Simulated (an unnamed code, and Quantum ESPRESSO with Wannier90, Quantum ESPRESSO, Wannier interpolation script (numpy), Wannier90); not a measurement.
**Do two codes agree on the Hall response of free-standing square Ru monolayer, spacing 2.904 A?**

The same cell of free-standing square Ru monolayer, spacing 2.904 A goes through two programs. Which numbers are robust?

Calculated with the unnamed code, and Quantum ESPRESSO with Wannier90; PBEsol, plane waves, spinors with spin–orbit coupling; Wannier interpolation.

This is a report of a sequence of runs, with most program output left out.

## (1) Starting point

The cell holds 1 atom: 1 Ru. Its edges and angles: a = 2.904 Å, b = 2.904 Å, c = 14.000 Å, α = 90.0°, β = 90.0°, γ = 90.0°. model lattice. Vacuum lies along c.

 

## (2) SCF on spinors, the unnamed code

Without spin–orbit coupling the anomalous Hall conductivity of a collinear magnet vanishes, so the run uses two-component states. It also sets the energy scale for the windows of the Wannier step. With the coupling on, the direction of the moments lowers the symmetry and decides which components may be finite. A path through the zone is solved too, as a test for the model.

Starting order: parallel moments, majority spin along (0.00, 0.00, 1.00).

File input.yaml:

```yaml
crystal:
  lattice:
    - [2.904, 0.0, 0.0]
    - [0.0, 2.904, 0.0]
    - [0.0, 0.0, 14.0]
  atoms:
    - { symbol: Ru, position: [0.0, 0.0, 0.5], spin: 1.5, spin_axis: [0.0, 0.0, 1.0] }
kpoints:
  mp_grid: { grid: [7, 7, 1] }
  band_path:
    path: [[0.0, 0.0, 0.0], [0.0, 0.5, 0.0], [0.5, 0.5, 0.0], [0.0, 0.0, 0.0]]
    npoints: 15
scf:
  occupations: { method: fermi_dirac, width: 0.05 }
  n_extra_bands: 12
  max_iter: 120
hamiltonian:
  xc: pbesol
  pseudopotentials: { kind: nc_fr }
magnetization:
  noncollinear: true
  spin_orbit: true
basis:
  ecutwfc: 910.0
output:
  write_bands: true
  eigenvalues: true
checkpoint:
  write: ck
```

Launch:

```console
dft run input.yaml --threads 2 --pin off --max-ram 6144MiB --backend cpu --events-out ev --progress --plain --runs-dir out
```

Run time: 34 s. Hardware: 2 threads of Arm Neoverse V2, shared host; peak memory 0.8 GiB.

This step gave:

```
Fermi energy  : -1.425 eV
magnetization : 2.622 μB
```

The run ends ferromagnetic, in the typed pattern.

The cutoff lies under the one recommended for these potentials, to save time; total energies need not be converged at it.

## (3) Wannier functions

Hall sums need up to millions of k-points, far too many to solve directly. Wannier functions carry the Hamiltonian from a coarse mesh to any point. States in the frozen window are kept exactly on the mesh, and the wide outer window gives the s and p orbitals states to project on.

Trial orbitals: Ru 5s, Ru 5p and Ru 4d (18 spinor functions). The windows are counted from the Fermi energy of the run before: outer to 38.0 eV above it, frozen to 3.0 eV.

input.yaml, the sections that differ from step 2:

```yaml
kpoints:
  mp_grid: { grid: [7, 7, 1] }
checkpoint:
  read: ck
  post_process_only: true
output:
  wannier:
    kmesh: [5, 5, 1]
    projections:
      - { species: Ru, l: s, shell: 5 }
      - { species: Ru, l: p, shell: 5 }
      - { species: Ru, l: d, shell: 4 }
    seedname: w
    disentanglement: { window: [-5.6, 36.57], frozen_window: [-5.6, 1.57] }
# crystal, scf, hamiltonian, magnetization, basis: as in step 2
```

Run time: 4.3 min. Hardware: 2 threads; peak memory 1.9 GiB; 8.4 min of CPU time.

The run wrote the overlaps, projections and energies for the next step.

## (4) Berry-phase sums

Now the model is summed over the zone. Several meshes show the convergence; the finer ones use the symmetry of the state to skip equivalent points.

A script picks the subspace from the projections, lowers the spread by a short descent, and takes spin and orbital operators from the orthonormalised projections. Pairs of states closer than 0.02 eV are damped in the spin and orbital sums (the key broadening serves the optics alone). Meshes are rounded to multiples of the Wannier mesh, and the results are averaged over the point group, which imposes its zeros and equalities. The tops of the windows are set anew from the energies on the Wannier mesh. The key l_leaves_out drops the listed p shells from the orbital operator. The cell holds 14.0 Å along the normal, vacuum included. Logs give S/cm of that cell; tables and results give the sheet's conductance, and components with a current or field along the normal have no meaning. The axis is that of the majority spin, which the programs print as a positive magnetization.

File berry.in:

```
seed = w
model = projections
fermi_energy = -1.42508
temperature = 300
threads = 2
electrons = 8
moments = -0.000 0.000 2.016
meshes = 55 55 1  120 120 1  180 180 1
reduce_mesh = true
outer_window = -5.6 36.55
frozen_window = -5.6 1.57
subspace_iterations = 15
spread_steps = 150
start = atomic
l_leaves_out = 2  # p shells of the metals
broadening = 0.05
plane = -0.5 -0.5 -0.0  1 0 0  0 1 0
plane_points = 61
node_window = 0.2
node_mesh = 14
tight_binding_limit = true
bands_file = bands.tsv
path = 0 0 0  0 0.5 0  0.5 0.5 0  0 0 0
check_window = 1.5
```

Launch:

```console
python berry.py berry.in
```

Elapsed: 7.3 s, on 2 threads; peak memory 0.27 GiB; 9.9 s of CPU time.

The model follows the run's bands within 1.5 eV of the Fermi energy to 17 meV r.m.s. and 119 meV at worst, inside the 50 and 400 meV that were set as limits.

On the meshes from coarse to fine the Hall conductance at 300 K reads -0.344, -0.366 and -0.361 e²/h. The last step changes it by about 1 %, so at the Fermi energy the sum has settled for this model.

On the meshes from coarse to fine the spin Hall component z:xy at 300 K reads -0.005, -0.010 and -0.009 (hbar/e) e²/h. The value is small.

T = 300 K, mesh [180, 180, 1]. Anomalous Hall conductivity, xy against shift of the Fermi energy, zero at the neutral filling:

| shift of the Fermi energy (eV) | anomalous Hall conductivity, xy (e²/h) |
| --- | --- |
| -1.50 | 0.967 |
| -1.40 | 0.08 |
| -1.30 | -0.714 |
| -1.20 | -0.972 |
| -1.10 | -1.43 |
| -1.00 | -1.85 |
| -0.90 | -2.69 |
| -0.80 | -3.49 |
| -0.65 | -2.88 |
| -0.55 | -2.77 |
| -0.45 | -2.26 |
| -0.35 | -1.56 |
| -0.25 | -1.08 |
| -0.15 | -0.944 |
| -0.05 | -0.484 |
| 0.00 | -0.361 |
| 0.05 | -0.407 |
| 0.15 | -0.234 |
| 0.25 | 0.065 |
| 0.35 | 0.177 |
| 0.45 | 0.348 |
| 0.55 | 0.827 |
| 0.65 | 1.32 |
| 0.80 | 1.50 |
| 0.90 | 0.619 |
| 1.00 | 0.948 |
| 1.10 | 0.682 |
| 1.20 | 0.239 |
| 1.30 | 0.2 |
| 1.40 | 0.083 |
| 1.50 | 0.062 |

T = 300 K, mesh [180, 180, 1]. Spin Hall conductivity, z:xy against shift of the Fermi energy, zero at the neutral filling:

| shift of the Fermi energy (eV) | spin Hall conductivity, z:xy ((hbar/e) e²/h) |
| --- | --- |
| -1.50 | -0.423 |
| -1.40 | -0.417 |
| -1.35 | -0.276 |
| -1.25 | -0.129 |
| -1.20 | -0.109 |
| -1.10 | 0.022 |
| -1.00 | 0.263 |
| -0.95 | 0.414 |
| -0.85 | 0.556 |
| -0.75 | -0.053 |
| -0.70 | -0.429 |
| -0.60 | -0.643 |
| -0.55 | -0.63 |
| -0.45 | -0.502 |
| -0.35 | -0.338 |
| -0.30 | -0.28 |
| -0.20 | -0.16 |
| -0.10 | -0.064 |
| -0.05 | -0.022 |
| 0.00 | -0.009 |
| 0.05 | -0.038 |
| 0.10 | -0.084 |
| 0.20 | -0.098 |
| 0.30 | 0.027 |
| 0.35 | 0.072 |
| 0.45 | 0.182 |
| 0.55 | 0.414 |
| 0.60 | 0.578 |
| 0.70 | 0.685 |
| 0.75 | 0.786 |
| 0.85 | 0.512 |
| 0.95 | 0.384 |
| 1.00 | 0.441 |
| 1.10 | 0.296 |
| 1.20 | 0.01 |
| 1.25 | -0.044 |
| 1.35 | 0.065 |
| 1.40 | 0.087 |
| 1.50 | 0.09 |

## (5) SCF on spinors, Quantum ESPRESSO

The second program starts from the same cell and the same pattern of moments (typed as fractions of the valence charge, somewhat larger).

Starting order: parallel moments, majority spin along (0.00, 0.00, 1.00).

File scf.in:

```
&control
  calculation = 'scf', prefix = 'w', outdir = './tmp', pseudo_dir = './pseudo'
/
&system
  ibrav = 0, nat = 1, ntyp = 1
  ecutwfc = 71
  occupations = 'smearing', smearing = 'fd', degauss = 0.003675
  nbnd = 29
  noncolin = .true., lspinorb = .true.
  starting_magnetization(1) = 0.141, angle1(1) = 0.0000, angle2(1) = 0.0000
/
&electrons
  conv_thr = 1e-09, mixing_beta = 0.4, mixing_mode = 'plain', electron_maxstep = 100
/
CELL_PARAMETERS angstrom
 2.90400000 0.00000000 0.00000000
 0.00000000 2.90400000 0.00000000
 0.00000000 0.00000000 14.00000000
ATOMIC_SPECIES
 Ru 1.0 Ru.upf
ATOMIC_POSITIONS crystal
 Ru 0.00000000 0.00000000 0.50000000
K_POINTS automatic
 7 7 1 0 0 0
```

Launch:

```console
OMP_NUM_THREADS=1 mpirun -n 2 pw.x -nk 2 -in scf.in > scf.out
```

Read from the output:

```
Fermi energy           : -1.427 eV
magnetization          : 0, 0, 2.63 μB
absolute magnetization : 2.65 μB
```

The run ends ferromagnetic, in the typed pattern.

## (6) States on the Wannier mesh

This interface needs every point of a uniform mesh, without symmetry, and many empty states for the outer window.

File nscf.in:

```
&control
  calculation = 'nscf', prefix = 'w', outdir = './tmp', pseudo_dir = './pseudo', verbosity = 'low'
/
&system
  ibrav = 0, nat = 1, ntyp = 1
  ecutwfc = 71
  occupations = 'smearing', smearing = 'fd', degauss = 0.003675
  nbnd = 89
  noncolin = .true., lspinorb = .true.
  starting_magnetization(1) = 0.141, angle1(1) = 0.0000, angle2(1) = 0.0000
  nosym = .true., noinv = .true.
/
&electrons
  conv_thr = 1e-09, mixing_beta = 0.4, mixing_mode = 'plain', electron_maxstep = 100, diago_full_acc = .true.
/
CELL_PARAMETERS angstrom
 2.90400000 0.00000000 0.00000000
 0.00000000 2.90400000 0.00000000
 0.00000000 0.00000000 14.00000000
ATOMIC_SPECIES
 Ru 1.0 Ru.upf
ATOMIC_POSITIONS crystal
 Ru 0.00000000 0.00000000 0.50000000
K_POINTS crystal
25
 0.0000000000 0.0000000000 0.0000000000 0.04000000
 0.0000000000 0.2000000000 0.0000000000 0.04000000
 0.0000000000 0.4000000000 0.0000000000 0.04000000
 ... (the rest of the uniform mesh)
```

Launch:

```console
OMP_NUM_THREADS=1 mpirun -n 2 pw.x -nk 2 -in nscf.in > nscf.out
```

## (7) The interface to Wannier90

Overlaps between neighbouring points give spreads and the position operator; the spin matrices serve the spin current.

File pw2wan.in:

```
&inputpp
  outdir = './tmp', prefix = 'w', seedname = 'w'
  write_mmn = .true., write_amn = .true., write_spn = .true., spn_formatted = .true.
/
```

Launch:

```console
OMP_NUM_THREADS=1 mpirun -n 2 pw2wannier90.x -in pw2wan.in > pw2wannier90.out
```

## (8) Wannier90

The subspace is chosen for smoothness across the zone with the frozen states kept; with no localisation steps the functions are the projections of the trial orbitals on that subspace.

File w.win:

```
num_wann = 18
num_bands = 81
exclude_bands = 1-8
dis_win_max = 25.37
dis_froz_max = 1.57
dis_num_iter = 100
dis_conv_tol = 1e-7
dis_mix_ratio = 0.8
num_iter = 0
conv_tol = 1e-6
conv_window = 4
num_print_cycles = 50
guiding_centres = true
spinors = true
spn_formatted = true
write_u_matrices = true
begin projections
f=0.000000,0.000000,0.500000:s;p;d
end projections
begin unit_cell_cart
ang
 2.90400000 0.00000000 0.00000000
 0.00000000 2.90400000 0.00000000
 0.00000000 0.00000000 14.00000000
end unit_cell_cart
begin atoms_frac
Ru 0.00000000 0.00000000 0.50000000
end atoms_frac
mp_grid = 5 5 1
begin kpoints
 0.0000000000 0.0000000000 0.0000000000
 0.0000000000 0.2000000000 0.0000000000
 0.0000000000 0.4000000000 0.0000000000
 ... (the rest of the uniform mesh)
end kpoints
```

Launch:

```console
OMP_NUM_THREADS=1 mpirun -n 2 wannier90.x w > wannier90.out
```

This step gave:

```yaml
gauge_invariant_spread: 18.93 Å²
diagonal_spread: 4.87e-4 Å²
off_diagonal_spread: 11.68 Å²
total_spread: 30.61 Å²
```

Interpolated by postw90 (geninterp) along a path through the zone, the model misses the run's bands near the Fermi energy by 16 meV r.m.s. (79 meV at most).

## (9) Berry-phase sums

The same sums are made on Wannier90's model.

A script takes Wannier90's subspace and gauge as they are, with no iterations of its own, and reads the exact spin matrices. Pairs of states closer than 0.02 eV are damped in the spin and orbital sums (the key broadening serves the optics alone). Meshes are rounded to multiples of the Wannier mesh, and the results are averaged over the point group, which imposes its zeros and equalities. The key l_leaves_out drops the listed p shells from the orbital operator. The cell holds 14.0 Å along the normal, vacuum included. Logs give S/cm of that cell; tables and results give the sheet's conductance, and components with a current or field along the normal have no meaning. The axis is that of the majority spin, which the programs print as a positive magnetization.

File berry.in:

```
seed = w
model = wannier90
reduce_mesh = true
fermi_energy = -1.42648
temperature = 300
threads = 2
electrons = 8
moments = 0.000 -0.000 2.351
meshes = 55 55 1  120 120 1  180 180 1
outer_window = -5.65 25.37
frozen_window = -5.65 1.57
l_leaves_out = 2  # p shells of the metals
broadening = 0.05
plane = -0.5 -0.5 -0.0  1 0 0  0 1 0
plane_points = 61
node_window = 0.2
node_mesh = 14
```

Launch:

```console
python berry.py berry.in
```

Run time: 3.9 s. Hardware: 2 threads; peak memory 0.13 GiB; 6.4 s of CPU time.

The model follows the run's bands within 1.5 eV of the Fermi energy to 16 meV r.m.s. and 79 meV at worst, inside the 50 and 400 meV that were set as limits.

On the meshes from coarse to fine the Hall conductance at 300 K reads -0.312, -0.312 and -0.311 e²/h. The last step changes it by under 1 %, so at the Fermi energy the sum has settled for this model.

On the meshes from coarse to fine the spin Hall component z:xy at 300 K reads 0.012, 0.012 and 0.012 (hbar/e) e²/h. The value is small.

## (10) Side by side

Potentials: norm-conserving in the unnamed code, norm-conserving in Quantum ESPRESSO (the same PseudoDojo files). Cutoffs 910 and 966 eV, self-consistent meshes 7×7×1 and 7×7×1, smearing 0.05 and 0.05 eV.

| quantity | unnamed code | Quantum ESPRESSO |
| --- | --- | --- |
| Hall conductivity, xy (e²/h) | -0.361 | -0.311 |
| spin Hall conductivity ((hbar/e) e²/h) | -0.009 | 0.012 |
| miss along the path near the Fermi energy, r.m.s. (eV) | 0.01677 | 0.0155 |

The runs together. Table of anomalous Hall conductivity by shift of the Fermi energy, zero at the neutral filling:

| shift of the Fermi energy (eV) | unnamed code (e²/h) | Quantum ESPRESSO (e²/h) |
| --- | --- | --- |
| -1.50 | 0.967 | 1.01 |
| -1.40 | 0.08 | 0.037 |
| -1.35 | -0.495 | -0.505 |
| -1.25 | -0.813 | -0.781 |
| -1.20 | -0.972 | -0.927 |
| -1.10 | -1.43 | -1.37 |
| -1.00 | -1.85 | -1.80 |
| -0.95 | -2.19 | -2.15 |
| -0.85 | -3.17 | -3.16 |
| -0.75 | -3.55 | -3.60 |
| -0.70 | -3.19 | -3.27 |
| -0.60 | -2.71 | -2.70 |
| -0.55 | -2.77 | -2.72 |
| -0.45 | -2.26 | -2.26 |
| -0.35 | -1.56 | -1.35 |
| -0.30 | -1.27 | -1.16 |
| -0.20 | -1.02 | -1.01 |
| -0.10 | -0.733 | -0.753 |
| -0.05 | -0.484 | -0.508 |
| 0.00 | -0.361 | -0.311 |
| 0.05 | -0.407 | -0.199 |
| 0.10 | -0.422 | -0.122 |
| 0.20 | -0.033 | 0.033 |
| 0.30 | 0.125 | 0.129 |
| 0.35 | 0.177 | 0.179 |
| 0.45 | 0.348 | 0.34 |
| 0.55 | 0.827 | 0.793 |
| 0.60 | 1.17 | 1.15 |
| 0.70 | 1.38 | 1.36 |
| 0.75 | 1.58 | 1.55 |
| 0.85 | 0.966 | 0.937 |
| 0.95 | 0.745 | 0.719 |
| 1.00 | 0.948 | 0.85 |
| 1.10 | 0.682 | 0.639 |
| 1.20 | 0.239 | 0.252 |
| 1.25 | 0.244 | 0.302 |
| 1.35 | 0.116 | 0.135 |
| 1.40 | 0.083 | 0.088 |
| 1.50 | 0.062 | 0.064 |

## (11) A check by hand

The log gives -86.1 S/cm for a cell 14.00 Å high. A sheet's conductance is that value times the height: -86.1 S/cm × 14.00×10⁻⁸ cm = -1.205×10⁻⁵ S. One quantum is e²/h = 3.874×10⁻⁵ S, so the sheet carries -0.311 e²/h, whatever the vacuum.

## (12) Outcome

```yaml
hall_conductivity_xy_dft: -0.361 e²/h
hall_conductivity_xy_quantum_espresso: -0.311 e²/h
spin_hall_conductivity_dft: -0.009 (hbar/e) e²/h
spin_hall_conductivity_quantum_espresso: 0.012 (hbar/e) e²/h
```

**Reading.** The Hall conductivities, -0.361 and -0.311, differ by 14 % of the larger. At the Fermi energy the spin Hall values are small in both programs, -0.009 and 0.012. A shift of the Fermi energy by ±0.1 eV moves the largest component of the unnamed-code model between -0.733 and -0.361 e²/h, so doping, disorder or another functional can change it much. Over the scan the two curves (xy) lie furthest apart at a shift of 0.10 eV (-0.422 against -0.122), which is 8.3 % of the larger curve's peak. Both models are summed by one script on like meshes, so this tests the states and the Wannier functions, not the sum. The spin operators differ too: projected for the unnamed code, exact for Quantum ESPRESSO. The self-consistent runs give net moments of 2.62 and 2.63 μB a cell. In the results only the spin Hall component with the spin along the moments is given; where spin–orbit splittings are small, it also hangs on the damping of close pairs (0.02 eV here). Only the intrinsic part is computed; wherever there are carriers, scattering adds side-jump and skew parts of either sign. The typed magnetic state was kept; it was not shown to be the lowest, and a real sample may order otherwise. The atoms were not relaxed.

[Logs and program files are shortened in this print: banners, set-up blocks, solver, clock and traceback lines can be left out without a mark of their own.]

[Logs are printed without paths, hosts, clocks, repeated set-up lines and the standing remarks that a program may print on its own settings, such as how far it seeks lower states.]

[Hosts, paths, dates, database ids (printed as entryN), source tags and the programs' standing remarks are cut or masked in the printed files.]

[Where a cell is said to come from a database of computed structures, the database is the Materials Project.]

[Lattice constants of own cells that a recipe calls measured were typed without a cited source.]

[This study's Quantum ESPRESSO runs used version 7.5.]
